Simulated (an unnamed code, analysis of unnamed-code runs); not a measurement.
**CsLi2Cl3 (Immm), nudged elastic band: V_Cs hop (4.5 Å) (q = 0)**

Wanted: path and barrier of a jump of Cs in CsLi2Cl3 (Immm) at charge 0. The case: V_Cs hop (4.5 Å), in a cell of 72 host atoms with 1 Cs taken out.

Program: the unnamed code. Level of theory: plane-wave PAW DFT, PBEsol; nudged elastic band between two relaxed defect structures. Results are calculated unless marked as measured.

## (1) Set-up

The cell holds 71 atoms: 11 Cs, 24 Li and 36 Cl. Its edges and angles: a = 13.503 Å, b = 11.191 Å, c = 12.249 Å, α = 90.0°, β = 90.0°, γ = 66.3°. It derives from CsLi2Cl3 (space group Immm). Nearest the centre at fractional (0.667, 0.500, 0.500): Cs50 at 2.25 Å, Cl69 at 2.56 Å, Cl47 at 2.56 Å, Cl60 at 2.79 Å, Cl64 at 2.79 Å, Li57 at 3.48 Å, Li53 at 3.48 Å, Li31 at 3.48 Å.

The cell's shortest repeat is 11.2 Å.

## (2) Relaxation of the start point, charge 0

The ends come first: from an unrelaxed start the top is counted from too high an energy, and the barrier comes out too low. Small random displacements break the symmetry of the ideal sites, so that the defect can distort if it gains by it. The cell holds an odd number of electrons, so the run is spin-polarised with the moment held at 1 μB.

The input, q0_M1.start/input.yaml:

```yaml
crystal:
  lattice:
    - [13.50322694, 0.0, 0.0]
    - [4.50107565, 10.24633985, 0.0]
    - [0.0, 0.0, 12.2489163]
  atoms:
    - { symbol: Cs, position: [0.0, 0.0, 0.5] }
    - { symbol: Cs, position: [0.08333333, 0.25, 0.0] }
    - { symbol: Cs, position: [0.16666667, 0.5, 0.5] }
    - { symbol: Cs, position: [0.25, 0.75, 0.0] }
    - { symbol: Li, position: [0.0, 0.0, 0.80716509] }
    - { symbol: Li, position: [0.08333333, 0.25, 0.30716509] }
    - { symbol: Li, position: [0.16666667, 0.5, 0.80716509] }
    - { symbol: Li, position: [0.25, 0.75, 0.30716509] }
    - { symbol: Li, position: [0.0, 0.0, 0.19283491] }
    - { symbol: Li, position: [0.08333333, 0.25, 0.69283491] }
    - { symbol: Li, position: [0.16666667, 0.5, 0.19283491] }
    - { symbol: Li, position: [0.25, 0.75, 0.69283491] }
    - { symbol: Cl, position: [0.0, 0.5, 0.27206984] }
    - { symbol: Cl, position: [0.08333333, 0.75, 0.77206984] }
    - { symbol: Cl, position: [0.16666667, 0.0, 0.27206984] }
    - { symbol: Cl, position: [0.25, 0.25, 0.77206984] }
    - { symbol: Cl, position: [0.0, 0.5, 0.72793016] }
    - { symbol: Cl, position: [0.08333333, 0.75, 0.22793016] }
    - { symbol: Cl, position: [0.16666667, 0.0, 0.72793016] }
    - { symbol: Cl, position: [0.25, 0.25, 0.22793016] }
    - { symbol: Cl, position: [0.0, 0.0, 0.0] }
    - { symbol: Cl, position: [0.08333333, 0.25, 0.5] }
    - { symbol: Cl, position: [0.16666667, 0.5, 0.0] }
    - { symbol: Cl, position: [0.25, 0.75, 0.5] }
    - { symbol: Cs, position: [0.33333333, 0.0, 0.5] }
    - { symbol: Cs, position: [0.41666667, 0.25, 0.0] }
    - { symbol: Cs, position: [0.58333333, 0.75, 0.0] }
    - { symbol: Li, position: [0.33333333, 0.0, 0.80716509] }
    - { symbol: Li, position: [0.41666667, 0.25, 0.30716509] }
    - { symbol: Li, position: [0.5, 0.5, 0.80716509] }
    - { symbol: Li, position: [0.58333333, 0.75, 0.30716509] }
    - { symbol: Li, position: [0.33333333, 0.0, 0.19283491] }
    - { symbol: Li, position: [0.41666667, 0.25, 0.69283491] }
    - { symbol: Li, position: [0.5, 0.5, 0.19283491] }
    - { symbol: Li, position: [0.58333333, 0.75, 0.69283491] }
    - { symbol: Cl, position: [0.33333333, 0.5, 0.27206984] }
    - { symbol: Cl, position: [0.41666667, 0.75, 0.77206984] }
    - { symbol: Cl, position: [0.5, 0.0, 0.27206984] }
    - { symbol: Cl, position: [0.58333333, 0.25, 0.77206984] }
    - { symbol: Cl, position: [0.33333333, 0.5, 0.72793016] }
    - { symbol: Cl, position: [0.41666667, 0.75, 0.22793016] }
    - { symbol: Cl, position: [0.5, 0.0, 0.72793016] }
    - { symbol: Cl, position: [0.58333333, 0.25, 0.22793016] }
    - { symbol: Cl, position: [0.33333333, 0.0, 0.0] }
    - { symbol: Cl, position: [0.41666667, 0.25, 0.5] }
    - { symbol: Cl, position: [0.5, 0.5, 0.0] }
    - { symbol: Cl, position: [0.58333333, 0.75, 0.5] }
    - { symbol: Cs, position: [0.66666667, 0.0, 0.5] }
    - { symbol: Cs, position: [0.75, 0.25, 0.0] }
    - { symbol: Cs, position: [0.83333333, 0.5, 0.5] }
    - { symbol: Cs, position: [0.91666667, 0.75, 0.0] }
    - { symbol: Li, position: [0.66666667, 0.0, 0.80716509] }
    - { symbol: Li, position: [0.75, 0.25, 0.30716509] }
    - { symbol: Li, position: [0.83333333, 0.5, 0.80716509] }
    - { symbol: Li, position: [0.91666667, 0.75, 0.30716509] }
    - { symbol: Li, position: [0.66666667, 0.0, 0.19283491] }
    - { symbol: Li, position: [0.75, 0.25, 0.69283491] }
    - { symbol: Li, position: [0.83333333, 0.5, 0.19283491] }
    - { symbol: Li, position: [0.91666667, 0.75, 0.69283491] }
    - { symbol: Cl, position: [0.66666667, 0.5, 0.27206984] }
    - { symbol: Cl, position: [0.75, 0.75, 0.77206984] }
    - { symbol: Cl, position: [0.83333333, 0.0, 0.27206984] }
    - { symbol: Cl, position: [0.91666667, 0.25, 0.77206984] }
    - { symbol: Cl, position: [0.66666667, 0.5, 0.72793016] }
    - { symbol: Cl, position: [0.75, 0.75, 0.22793016] }
    - { symbol: Cl, position: [0.83333333, 0.0, 0.72793016] }
    - { symbol: Cl, position: [0.91666667, 0.25, 0.22793016] }
    - { symbol: Cl, position: [0.66666667, 0.0, 0.0] }
    - { symbol: Cl, position: [0.75, 0.25, 0.5] }
    - { symbol: Cl, position: [0.83333333, 0.5, 0.0] }
    - { symbol: Cl, position: [0.91666667, 0.75, 0.5] }
basis:
  ecutwfc: 420
  xc_grid: 2
hamiltonian:
  xc: pbesol
kpoints:
  mp_grid: { grid: [1, 1, 1], shift: [0.25, 0.25, 0.25] }
magnetization:
  spin_polarized: true
  initial_magnetization: 1
  spin_locking: { lock_magnetization: hard }
scf:
  occupations: { method: fixed }
  max_iter: 150
output:
  forces: true
relax:
  f_tol: 0.02
  max_steps: 70
  random_displacement: { amplitude: 0.03, seed: 57 }
```

On the command line:

```
$ dft run input.yaml --threads 32 --pin off --max-ram 84787MiB --backend cuda --events-out ev --progress --plain --runs-dir out --max-vram 78GiB
```

Numbers of over 12 decimals in the logs are rounded to 6 here.

The program printed:

```text
[...]
Engine: dft, aarch64-unknown-linux-gnu
[...]
Pseudopotential: Cs, paw, valence charge 9, recommended cutoff 420 eV (normal), Cs.paw
Pseudopotential: Li, paw, valence charge 3, recommended cutoff 420 eV (normal), Li.paw
Pseudopotential: Cl, paw, valence charge 7, recommended cutoff 420 eV (normal), Cl.paw
Functional definition: PBEsol
[...]
Crystal: 71 atoms, lattice volume = 1694.744 Å³
Basis set: ecut = 420 eV, 33169 PW (Γ), exchange–correlation on 192×150×180 points (8 copies of the dense FFT grid, shifted against one another)
Bands: 283, of which v1, the nominal top of the filled ones, is band 212 counted from 1 (211 counted from 0)
[...]
k-points: 1
[...]
Functional: x = pbesol(κ = 0.804, μ = 0.123457), c = pbesol(β = 0.046)
SCF iter   1: F=—  HF=-104649.552534 eV  |F-HF|=—  |Δ(HF+E_count)|=         —  Δρ=1.72e-2 (↑1.55e-2 ↓1.72e-2)  dr2=3.91e1  dr2_m=7.73e-2  M=1.000 μB ∫|m|=1.016 μB  β_m=0.30  ethr=3.10e-3  ⟨swp⟩=6.0  H [...]
[...]
spin=Collinear: Resta preconditioning applied to the charge; magnetization (m = ρ↑ − ρ↓) channel mixes plain (no charge-response kernel on spin).
SCF iter   2: F=—  HF=-104640.969264 eV  |F-HF|=—  |Δ(HF+E_count)|=    8.58e0  Δρ=1.14e-2 (↑9.48e-3 ↓1.14e-2)  dr2=1.71e1  dr2_m=9.40e-2  M=1.000 μB ∫|m|=1.043 μB  β_m=0.52  ethr=3.10e-3  ⟨swp⟩=4.0  H [...]
[...]
SCF iter  26: F=-104634.702174 eV  HF=-104634.702174 eV  |F-HF|=3.87e-7  |Δ(HF+E_count)|=   2.84e-8  Δρ=3.05e-6 (↑9.33e-7 ↓3.05e-6)  dr2=5.36e-7  dr2_m=3.28e-8  M=1.000 μB ∫|m|=1.063 μB  ethr=4.55e-10 [...]
SCF 1 converged in 26 iterations: F = -104634.702174 eV  dr2 = 5.36e-7
[...]
relax step   1: F+E_penalty+E_count = -104634.70217375 eV  Δ(F+E_penalty+E_count) = +0.000e0 eV  max|allowed force component| = 3.356e-1 eV/Å  Δτ_max = 0.0000 Å  (26 SCF iters, dr2 threshold 1.00e-5 e [...]
[...]
Error: did not converge after 150 iterations: dr2 = 2.32e-2 (threshold 7.04e-6), under the density mixer `msr1`, which `scf.mixing.algorithm: auto` chose by the deck's other keys (type `scf.mixing.alg [...]
[...]
```

It took 8.6 s on 1 × NVIDIA GB200 with 32 threads of Arm Neoverse V2, shared host; peak memory 1.5 GiB.

The run stopped without converging, so none of its numbers is a property of the system.

The program's message: “Error: did not converge after 150 iterations: dr2 = 2.32e-2 (threshold 7.04e-6), under the density mixer `msr1`, which `scf.mixing.algorithm: auto` chose by the deck's other keys (type `scf.mixing.alg …”

## (3) Relaxation of the start point, charge 0

A barrier is counted from a minimum, so both ends are relaxed first. Small random displacements break the symmetry of the ideal sites, so that the defect can distort if it gains by it. The cell holds an odd number of electrons, so the run is spin-polarised with the moment held at 1 μB. A width of 0.01 eV lets levels that lie close at the Fermi energy share an electron.

The input, q0_M1.start_smeared/input.yaml:

```yaml
crystal:
  lattice:
    - [13.50322694, 0.0, 0.0]
    - [4.50107565, 10.24633985, 0.0]
    - [0.0, 0.0, 12.2489163]
  atoms:
    - { symbol: Cs, position: [0.0, 0.0, 0.5] }
    - { symbol: Cs, position: [0.08333333, 0.25, 0.0] }
[... 28 atom lines left out ...]
    - { symbol: Li, position: [0.58333333, 0.75, 0.30716509] }
[... 2 atom lines left out ...]
    - { symbol: Li, position: [0.5, 0.5, 0.19283491] }
    - { symbol: Li, position: [0.58333333, 0.75, 0.69283491] }
[... 11 atom lines left out ...]
    - { symbol: Cl, position: [0.58333333, 0.75, 0.5] }
[... 2 atom lines left out ...]
    - { symbol: Cs, position: [0.83333333, 0.5, 0.5] }
[... 2 atom lines left out ...]
    - { symbol: Li, position: [0.75, 0.25, 0.30716509] }
    - { symbol: Li, position: [0.83333333, 0.5, 0.80716509] }
[... 2 atom lines left out ...]
    - { symbol: Li, position: [0.75, 0.25, 0.69283491] }
    - { symbol: Li, position: [0.83333333, 0.5, 0.19283491] }
[... 1 atom line left out ...]
    - { symbol: Cl, position: [0.66666667, 0.5, 0.27206984] }
[... 3 atom lines left out ...]
    - { symbol: Cl, position: [0.66666667, 0.5, 0.72793016] }
[... 4 atom lines left out ...]
    - { symbol: Cl, position: [0.75, 0.25, 0.5] }
[... 1 atom line left out ...]
    - { symbol: Cl, position: [0.91666667, 0.75, 0.5] }
basis:
  ecutwfc: 420
  xc_grid: 2
hamiltonian:
  xc: pbesol
kpoints:
  mp_grid: { grid: [1, 1, 1], shift: [0.25, 0.25, 0.25] }
magnetization:
  spin_polarized: true
  initial_magnetization: 1
  spin_locking: { lock_magnetization: hard }
scf:
  occupations: { method: fermi_dirac, width: 0.01 }
  max_iter: 150
output:
  forces: true
relax:
  f_tol: 0.02
  max_steps: 70
  random_displacement: { amplitude: 0.03, seed: 57 }
```

The program printed:

```text
[...]
Crystal: 71 atoms, lattice volume = 1694.744 Å³
Basis set: ecut = 420 eV, 33169 PW (Γ), exchange–correlation on 192×150×180 points (8 copies of the dense FFT grid, shifted against one another)
Bands: 283, of which v1, the nominal top of the filled ones, is band 212 counted from 1 (211 counted from 0)
[...]
SCF iter  23: F=-104634.712606 eV  HF=-104634.712606 eV  |F-HF|=1.37e-7  |Δ(HF+E_count)|=   1.00e-8  Δρ=1.92e-6 (↑4.74e-7 ↓1.92e-6)  dr2=1.91e-7  dr2_m=1.33e-8  M=1.000 μB ∫|m|=1.043 μB  ethr=1.86e-10 [...]
SCF 1 converged in 23 iterations: F = -104634.712606 eV  dr2 = 1.91e-7
[...]
relax step   1: F+E_penalty+E_count = -104634.71260570 eV  Δ(F+E_penalty+E_count) = +0.000e0 eV  max|allowed force component| = 3.345e-1 eV/Å  Δτ_max = 0.0000 Å  (23 SCF iters, dr2 threshold 1.00e-5 e [...]
[...]
SCF 4 converged in 16 iterations: F = -104634.937492 eV  dr2 = 1.74e-8
[...]
relax step   4: F+E_penalty+E_count = -104634.93749233 eV  Δ(F+E_penalty+E_count) = -4.231e-3 eV  max|allowed force component| = 6.931e-3 eV/Å  Δτ_max = 0.0270 Å  (16 SCF iters, accepted)
SCF converged after 16 iterations
[...]
```

It took 7.4 s on 1 × NVIDIA GB200 with 32 threads; peak memory 1.5 GiB; 20 s of CPU time.

The steps of the relaxation:

```tsv
step	energy less that of the first step (eV)	largest force component (eV/Å)
1	0.0000	0.3345
2	-0.1693	0.1553
3	-0.2207	0.0284
4	-0.2249	0.0069
```

The atoms that moved most (Å, from the sites as typed, ahead of the random displacement, the mean shift of all atoms taken out):

```tsv
atom	dx	dy	dz	length
Li53	-0.047	0.103	0.046	0.122
Li8	0.045	-0.099	0.047	0.118
Li57	-0.045	0.096	-0.045	0.115
Cl36	-0.042	0.009	-0.106	0.115
Li12	0.046	-0.093	-0.043	0.112
Cl40	-0.041	0.005	0.102	0.110
Cl64	0.042	-0.010	0.100	0.109
Cl60	0.043	-0.002	-0.099	0.108
```

Neighbours of Cs50 at the end:

```tsv
atom	distance (Å)
Cl69	3.349
Cl47	3.351
Cl71	3.453
Cl22	3.462
Cl60	3.590
Cl64	3.591
Cl17	3.627
Cl13	3.627
```

Read from the output:

```yaml
free_energy: -104634.9375 eV
smearing_term_ts: 0.01575 eV
total_moment: 1 μB
integral_of_the_absolute_spin_density: 1.050 μB
spin_contamination: 1.77e-4
r_m_s_move_of_the_farther_half_of_the_atoms: 0.04553 Å
largest_move_from_the_ideal_geometry_of_this_structure_a_common_shift_of_the_far_atoms_taken_out: 0.1229 Å
```

The relaxation gained 0.225 eV and ended with a largest force component of 0.0069 eV/Å.

## (4) Relaxation of the end point, charge 0

The end point is relaxed in the same cell and settings, so that the two energies compare. Atoms more than 3.2 Å from the middle of the hop start where the first relaxation left them, the nearer ones on or close to their ideal places, with small random displacements.

The input, q0_M1.end/input.yaml:

```yaml
crystal:
  lattice:
    - [13.50322694, 0.0, 0.0]
    - [4.50107565, 10.24633985, 0.0]
    - [0.0, 0.0, 12.2489163]
  atoms:
    - { symbol: Cs, position: [-0.00034741, -6.55e-05, 0.49997569] }
    - { symbol: Cs, position: [0.08440189, 0.24678002, 4.797e-05] }
[... 27 atom lines left out ...]
    - { symbol: Li, position: [0.49990962, 0.49961212, 0.8023922] }
    - { symbol: Li, position: [0.58285078, 0.74292975, 0.31078102] }
[... 2 atom lines left out ...]
    - { symbol: Li, position: [0.49942924, 0.50101433, 0.19747563] }
    - { symbol: Li, position: [0.58323473, 0.74130134, 0.68922056] }
[... 11 atom lines left out ...]
    - { symbol: Cl, position: [0.58333333, 0.75, 0.5] }
[... 2 atom lines left out ...]
    - { symbol: Cs, position: [0.5, 0.5, 0.5] }
[... 2 atom lines left out ...]
    - { symbol: Li, position: [0.74283566, 0.26002487, 0.31094387] }
    - { symbol: Li, position: [0.8348812, 0.49993445, 0.80885869] }
[... 2 atom lines left out ...]
    - { symbol: Li, position: [0.74311697, 0.25942121, 0.68920563] }
[... 2 atom lines left out ...]
    - { symbol: Cl, position: [0.66666667, 0.5, 0.27206984] }
[... 3 atom lines left out ...]
    - { symbol: Cl, position: [0.66666667, 0.5, 0.72793016] }
[... 4 atom lines left out ...]
    - { symbol: Cl, position: [0.75, 0.25, 0.5] }
[... 1 atom line left out ...]
    - { symbol: Cl, position: [0.91528356, 0.74938956, 0.5000507] }
basis:
  ecutwfc: 420
  xc_grid: 2
hamiltonian:
  xc: pbesol
kpoints:
  mp_grid: { grid: [1, 1, 1], shift: [0.25, 0.25, 0.25] }
magnetization:
  spin_polarized: true
  initial_magnetization: 1
  spin_locking: { lock_magnetization: hard }
scf:
  occupations: { method: fermi_dirac, width: 0.01 }
  max_iter: 150
output:
  forces: true
relax:
  f_tol: 0.02
  max_steps: 70
  random_displacement: { amplitude: 0.01, seed: 57 }
```

The program printed:

```text
[...]
Crystal: 71 atoms, lattice volume = 1694.744 Å³
Basis set: ecut = 420 eV, 33169 PW (Γ), exchange–correlation on 192×150×180 points (8 copies of the dense FFT grid, shifted against one another)
Bands: 283, of which v1, the nominal top of the filled ones, is band 212 counted from 1 (211 counted from 0)
[...]
SCF iter  18: F=-104634.647815 eV  HF=-104634.647815 eV  |F-HF|=9.18e-9  |Δ(HF+E_count)|=   7.60e-7  Δρ=3.45e-6 (↑1.96e-6 ↓3.45e-6)  dr2=7.31e-7  dr2_m=3.36e-8  M=1.000 μB ∫|m|=1.044 μB  ethr=9.26e-10 [...]
SCF 1 converged in 18 iterations: F = -104634.647815 eV  dr2 = 7.31e-7
[...]
relax step   1: F+E_penalty+E_count = -104634.64781494 eV  Δ(F+E_penalty+E_count) = +0.000e0 eV  max|allowed force component| = 3.919e-1 eV/Å  Δτ_max = 0.0000 Å  (18 SCF iters, dr2 threshold 1.00e-5 e [...]
[...]
SCF 4 converged in 20 iterations: F = -104634.936770 eV  dr2 = 8.28e-9
[...]
relax step   4: F+E_penalty+E_count = -104634.93676984 eV  Δ(F+E_penalty+E_count) = -2.192e-2 eV  max|allowed force component| = 1.559e-2 eV/Å  Δτ_max = 0.0506 Å  (20 SCF iters, accepted)
SCF converged after 20 iterations
[...]
```

Elapsed: 8.1 s, on 1 × NVIDIA GB200 with 32 threads; peak memory 1.6 GiB; 22 s of CPU time.

Relaxation path:

```tsv
step	energy less that of the first step (eV)	largest force component (eV/Å)
1	0.0000	0.3919
2	-0.2388	0.1028
3	-0.2670	0.0518
4	-0.2890	0.0156
```

The atoms that moved most (Å, from the sites as typed, ahead of the random displacement):

```tsv
atom	dx	dy	dz	length
Cs3	-0.149	-0.014	0.006	0.149
Li8	-0.052	0.112	-0.027	0.127
Cl17	0.040	-0.011	0.119	0.126
Li12	-0.050	0.111	0.023	0.124
Cl36	0.044	-0.017	0.110	0.120
Cl40	0.046	-0.019	-0.108	0.119
Cl13	0.040	-0.005	-0.112	0.119
Li6	-0.061	0.096	0.028	0.117
```

Neighbours of Cs50 at the end:

```tsv
atom	distance (Å)
Cl47	3.356
Cl69	3.356
Cl45	3.445
Cl24	3.454
Cl60	3.589
Cl64	3.596
Cl36	3.619
Cl40	3.629
```

This step gave:

- free energy: -104634.9368 eV
- smearing term TS: 0.01592 eV
- total moment: 1.000 μB
- integral of the absolute spin density: 1.050 μB
- spin contamination: 1.83e-4
- r.m.s. move of the farther half of the atoms: 0.02737 Å
- largest move from the ideal geometry of this structure, a common shift of the far atoms taken out: 0.1358 Å

The relaxation gained 0.289 eV and ended with a largest force component of 0.016 eV/Å. The end lies within 1 meV of the start.

(Part 1 of 3 ends here.)

[Logs are printed without paths, hosts, clocks, repeated set-up lines and the standing remarks that a program may print on its own settings, such as how far it seeks lower states.]

[Hosts, paths, dates, database ids (printed as entryN), source tags and the programs' standing remarks are cut or masked in the printed files.]
